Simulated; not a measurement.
# Residual resistivity of an alloy: Ru(0001) with 2 layers of random Ru-Re, 2x2

How strongly does chemical disorder scatter in Ru(0001) with 2 layers of random Ru-Re, 2x2?

Main program and level: unnamed code; plane-wave DFT, PBE, PAW files; ballistic transport by layer matching (Landauer), zero bias; PAW set soft_1.

This is a report of a sequence of runs, with most program output left out.

### Step 1. The starting structure

The cell holds 48 atoms: 46 Ru and 2 Re. Cell: a = 5.412 Å, b = 5.412 Å, c = 25.691 Å, α = 90.0°, β = 90.0°, γ = 120.0°. It derives from Ru. Regions: lead, 40 atoms (40 Ru); scattering region, 8 atoms (6 Ru and 2 Re). The structure is stacked along c, and the current runs across the ab planes.

### Step 2. With 2 alloy layers

In 2 layers a share of 0.25 of the sites is given to Re at random. The layers about the cell's end stay perfect and serve as the lead. Energies from -0.05 to 0.05 eV in steps of 0.05 eV are too few for the program's thermal sum, so it prints no conductance; for a metal the transmission near the Fermi level serves, at a fraction of the cost.

Input file input.yaml:

```yaml
crystal:
  lattice:
    - [5.4116, 0.0, 0.0]
    - [-2.7058, 4.6865830751, 0.0]
    - [0.0, 0.0, 25.6914]
  atoms:
    - { symbol: Ru, position: [0.1666666667, 0.3333333333, 0.0416666667] }
    - { symbol: Ru, position: [0.1666666667, 0.8333333333, 0.0416666667] }
    - { symbol: Ru, position: [0.6666666667, 0.3333333333, 0.0416666667] }
    - { symbol: Ru, position: [0.6666666667, 0.8333333333, 0.0416666667] }
    - { symbol: Ru, position: [0.3333333333, 0.1666666667, 0.125] }
    - { symbol: Ru, position: [0.3333333333, 0.6666666667, 0.125] }
    - { symbol: Ru, position: [0.8333333333, 0.1666666667, 0.125] }
    - { symbol: Ru, position: [0.8333333333, 0.6666666667, 0.125] }
[... 36 atom lines left out ...]
    - { symbol: Ru, position: [0.3333333333, 0.1666666667, 0.9583333333] }
    - { symbol: Ru, position: [0.3333333333, 0.6666666667, 0.9583333333] }
    - { symbol: Ru, position: [0.8333333333, 0.1666666667, 0.9583333333] }
    - { symbol: Ru, position: [0.8333333333, 0.6666666667, 0.9583333333] }
kpoints:
  mp_grid: { grid: [5, 5, 1] }
hamiltonian:
  xc: pbe
  pseudopotentials: { kind: paw, paw: { folder: soft_1 } }
scf:
  occupations: { method: fermi_dirac, width: 0.1 }
output:
  transmission:
    leads: [[0, 8]]
    kmesh: [10, 10]
    e_range: [-0.05, 0.05]
    de: 0.05
  write_potential: true
  write_density: true
  volumetric_format: npy
```

On the command line:

```sh
dft run input.yaml --threads 4 --pin off --max-ram 15360MiB --backend cpu --events-out ev --progress --plain --runs-dir out
```

Elapsed: 3.4 min, on 4 threads of Intel Xeon 6975P-C (Granite Rapids), shared host; peak memory 6 GiB; 12 min of CPU time.

This step gave:

```yaml
free_energy: -292160.8664 eV
energy_at_zero_smearing: -292160.1226 eV
fermi_energy: 23.47 eV
cell_area: 25.36 Å²
transmission_per_spin_nearest_the_fermi_level: 4.627
open_channels_per_spin_nearest_the_fermi_level: 5.16
step_of_the_lead_s_potential: 6.3 meV
```

Per spin. The transmission, zone mean by energy, zero at the Fermi level:

| energy (eV) | transmission, zone mean |
| --- | --- |
| -0.0500 | 4.65 |
| 0.0000 | 4.63 |
| 0.0500 | 4.78 |

Per spin. Open channels, zone mean, lead against energy, zero at the Fermi level:

| energy (eV) | open channels, zone mean, lead |
| --- | --- |
| -0.0500 | 5.16 |
| 0.0000 | 5.16 |
| 0.0500 | 5.64 |

Transmission over k1 and k2. At 0.0000 eV from the Fermi level.

Ten even steps from '_' (1.8) to '@' (11.3):
```
..::--::--::..______
__::--::::--::______
__::::++##++::::____
..::--**@@@@**--::..
::::--++@@@@@@++--::
....::--**@@@@**--::
______::::++##++::::
________::--::::--::
..______..::--::--::
--________--________
```
Columns: k1 (b1) from -0.5 to 0.4; rows upwards: k2 (b2) from -0.5 to 0.4.

Open channels over k1 and k2. At 0.0000 eV from the Fermi level.

Values, 10 rows by 10 columns:
```
 4.0  4.0  5.0  5.0  5.0  4.0  4.0  3.0  2.0  3.0
 3.0  5.0  5.0  5.0  5.0  5.0  5.0  3.0  2.0  2.0
 3.0  5.0  5.0  7.0  9.0  7.0  5.0  5.0  3.0  3.0
 4.0  5.0  5.0  9.0 12.0 12.0  9.0  5.0  5.0  4.0
 6.0  4.0  5.0  7.0 12.0 12.0 12.0  7.0  5.0  4.0
 4.0  4.0  5.0  5.0  9.0 12.0 12.0  9.0  5.0  5.0
 3.0  3.0  3.0  5.0  5.0  7.0  9.0  7.0  5.0  5.0
 3.0  2.0  2.0  3.0  5.0  5.0  5.0  5.0  5.0  5.0
 4.0  3.0  2.0  3.0  4.0  4.0  5.0  5.0  5.0  4.0
 6.0  4.0  3.0  3.0  4.0  6.0  4.0  3.0  3.0  4.0
```
Columns: k1 (b1) from -0.5 to 0.4; rows upwards: k2 (b2) from -0.5 to 0.4.

Over the solved energies the transmission per spin lies between 4.63 and 4.78, out of 5.32 channels of the lead on average (up to 5.64).

### Step 3. With 6 alloy layers

In 6 layers a share of 0.25 of the sites is given to Re at random. A fresh draw is used; the growth of the resistance with length is what counts.

System of this step: Ru(0001) with 6 layers of random Ru-Re, 2x2. The cell holds 64 atoms: 58 Ru and 6 Re. Cell: a = 5.412 Å, b = 5.412 Å, c = 34.255 Å, α = 90.0°, β = 90.0°, γ = 120.0°. It derives from Ru. Regions: lead, 40 atoms (40 Ru); scattering region, 24 atoms (18 Ru and 6 Re). The structure is stacked along c, and the current runs across the ab planes.

Input file input.yaml:

```yaml
crystal:
  lattice:
    - [5.4116, 0.0, 0.0]
    - [-2.7058, 4.6865830751, 0.0]
    - [0.0, 0.0, 34.2552]
  atoms:
    - { symbol: Ru, position: [0.1666666667, 0.3333333333, 0.03125] }
    - { symbol: Ru, position: [0.1666666667, 0.8333333333, 0.03125] }
    - { symbol: Ru, position: [0.6666666667, 0.3333333333, 0.03125] }
    - { symbol: Ru, position: [0.6666666667, 0.8333333333, 0.03125] }
    - { symbol: Ru, position: [0.3333333333, 0.1666666667, 0.09375] }
    - { symbol: Ru, position: [0.3333333333, 0.6666666667, 0.09375] }
    - { symbol: Ru, position: [0.8333333333, 0.1666666667, 0.09375] }
    - { symbol: Ru, position: [0.8333333333, 0.6666666667, 0.09375] }
[... 52 atom lines left out ...]
    - { symbol: Ru, position: [0.3333333333, 0.1666666667, 0.96875] }
    - { symbol: Ru, position: [0.3333333333, 0.6666666667, 0.96875] }
    - { symbol: Ru, position: [0.8333333333, 0.1666666667, 0.96875] }
    - { symbol: Ru, position: [0.8333333333, 0.6666666667, 0.96875] }
kpoints:
  mp_grid: { grid: [5, 5, 1] }
hamiltonian:
  xc: pbe
  pseudopotentials: { kind: paw, paw: { folder: soft_1 } }
scf:
  occupations: { method: fermi_dirac, width: 0.1 }
output:
  transmission:
    leads: [[0, 8]]
    kmesh: [10, 10]
    e_range: [-0.05, 0.05]
    de: 0.05
  write_potential: true
  write_density: true
  volumetric_format: npy
```

It took 5.4 min on 4 threads; peak memory 9.1 GiB.

This step gave:

| Property | Result |
| --- | --- |
| free energy | -406183.5779 eV |
| energy at zero smearing | -406182.6504 eV |
| Fermi energy | 23.66 eV |
| transmission per spin nearest the Fermi level | 4.051 |
| open channels per spin nearest the Fermi level | 5.28 |
| step of the lead's potential | 4.5 meV |

Per spin. The transmission, zone mean by energy, zero at the Fermi level:

| energy (eV) | transmission, zone mean |
| --- | --- |
| -0.0500 | 4.03 |
| 0.0000 | 4.05 |
| 0.0500 | 4.12 |

Over the solved energies the transmission per spin lies between 4.03 and 4.12, out of 5.5 channels of the lead on average (up to 6.06).

### Step 4. With 10 alloy layers

In 10 layers a share of 0.25 of the sites is given to Re at random. A fresh draw is used; the growth of the resistance with length is what counts.

System of this step: Ru(0001) with 10 layers of random Ru-Re, 2x2. The cell holds 80 atoms: 70 Ru and 10 Re. Its edges and angles: a = 5.412 Å, b = 5.412 Å, c = 42.819 Å, α = 90.0°, β = 90.0°, γ = 120.0°. It derives from Ru. Regions: lead, 40 atoms (40 Ru); scattering region, 40 atoms (30 Ru and 10 Re). The structure is stacked along c, and the current runs across the ab planes.

Input file input.yaml:

```yaml
crystal:
  lattice:
    - [5.4116, 0.0, 0.0]
    - [-2.7058, 4.6865830751, 0.0]
    - [0.0, 0.0, 42.819]
  atoms:
    - { symbol: Ru, position: [0.1666666667, 0.3333333333, 0.025] }
    - { symbol: Ru, position: [0.1666666667, 0.8333333333, 0.025] }
    - { symbol: Ru, position: [0.6666666667, 0.3333333333, 0.025] }
    - { symbol: Ru, position: [0.6666666667, 0.8333333333, 0.025] }
    - { symbol: Ru, position: [0.3333333333, 0.1666666667, 0.075] }
    - { symbol: Ru, position: [0.3333333333, 0.6666666667, 0.075] }
    - { symbol: Ru, position: [0.8333333333, 0.1666666667, 0.075] }
    - { symbol: Ru, position: [0.8333333333, 0.6666666667, 0.075] }
[... 68 atom lines left out ...]
    - { symbol: Ru, position: [0.3333333333, 0.1666666667, 0.975] }
    - { symbol: Ru, position: [0.3333333333, 0.6666666667, 0.975] }
    - { symbol: Ru, position: [0.8333333333, 0.1666666667, 0.975] }
    - { symbol: Ru, position: [0.8333333333, 0.6666666667, 0.975] }
kpoints:
  mp_grid: { grid: [5, 5, 1] }
hamiltonian:
  xc: pbe
  pseudopotentials: { kind: paw, paw: { folder: soft_1 } }
scf:
  occupations: { method: fermi_dirac, width: 0.1 }
output:
  transmission:
    leads: [[0, 8]]
    kmesh: [10, 10]
    e_range: [-0.05, 0.05]
    de: 0.05
  write_potential: true
  write_density: true
  volumetric_format: npy
```

Wall time 12 min (4 threads); peak memory 8.5 GiB; 44 min of CPU time.

This step gave:

```
free energy                                   : -520206.3708 eV
energy at zero smearing                       : -520205.2371 eV
Fermi energy                                  : 23.76 eV
transmission per spin nearest the Fermi level : 3.790
step of the lead's potential                  : 5.8 meV
```

Per spin. The transmission, zone mean by energy, zero at the Fermi level:

| energy (eV) | transmission, zone mean |
| --- | --- |
| -0.0500 | 3.73 |
| 0.0000 | 3.79 |
| 0.0500 | 3.77 |

Over the solved energies the transmission per spin lies between 3.73 and 3.79, out of 5.45 channels of the lead on average (up to 5.92).

### Step 5. Resistance against length

This step: plane-wave DFT, PBE, PAW files; ballistic transport by layer matching (Landauer), zero bias; residual resistivity from the slope of the area resistance, atoms on the host's lattice; PAW set soft_1.

Numbers from this step:

| Item | Value |
| --- | --- |
| resistivity | 10.87 µΩ cm |
| intercept | 0.04787 fΩ m² |
| scatter about the fit | 0.01537 fΩ m² |

Resistance, by row:

| run | length (Å) | T | channels N | RA (fΩ m²) |
| --- | --- | --- | --- | --- |
| n2 | 4.282 | 4.684 | 5.32 | 0.08356 |
| n6 | 12.85 | 4.069 | 5.5 | 0.2093 |
| n10 | 21.41 | 3.762 | 5.453 | 0.2698 |

Area resistance against length of the alloy:

| length of the alloy (Å) | area resistance (fΩ m²) |
| --- | --- |
| 4.28 | 0.0836 |
| 12.85 | 0.209 |
| 21.41 | 0.270 |

The area resistance goes from 0.084 to 0.27 fΩ m² between 4.3 and 21.4 Å, a slope of 11 µΩ cm.

By hand from the end points: (0.2698 − 0.08356) fΩ m² / (21.41 − 4.28) Å = 11 µΩ cm, since 1 fΩ m² per Å is 1000 µΩ cm.

### Step 6. Summary of results

| Item | Value |
| --- | --- |
| resistivity from the slope | 10.9 µΩ cm |
| area resistance over 4.28 Å | 0.0836 fΩ m² |
| area resistance over 12.8 Å | 0.209 fΩ m² |
| area resistance over 21.4 Å | 0.270 fΩ m² |

**Reading.** The slope gives 11 µΩ cm. The points scatter by 0.015 fΩ m² about the line, with one random draw a length in a 2x2 cell, so the slope is a rough value. The lead's own channel count moves between the runs (5.32, 5.5 and 5.45), which shifts RA and the slope too. Read with a model of isotropic scattering on a spherical Fermi surface and the lead's 1.6×10¹⁵ S/m², this slope means a mean free path near 47 Å; over these lengths the model's slope is 1.10 times its bulk resistivity, which would be 9.9 µΩ cm. The draw over the shortest length came out nearly ordered, with 8 symmetry operations, so that point is a poor sample of a random alloy. The atoms sit on the host's lattice, so scattering by size misfit is left out. Spin-orbit coupling is left out, which matters for Re.

[Logs are printed without paths, hosts, clocks, repeated set-up lines and the standing remarks that a program may print on its own settings, such as how far it seeks lower states.]

[Hosts, paths, dates, database ids (printed as entryN), source tags and the programs' standing remarks are cut or masked in the printed files.]
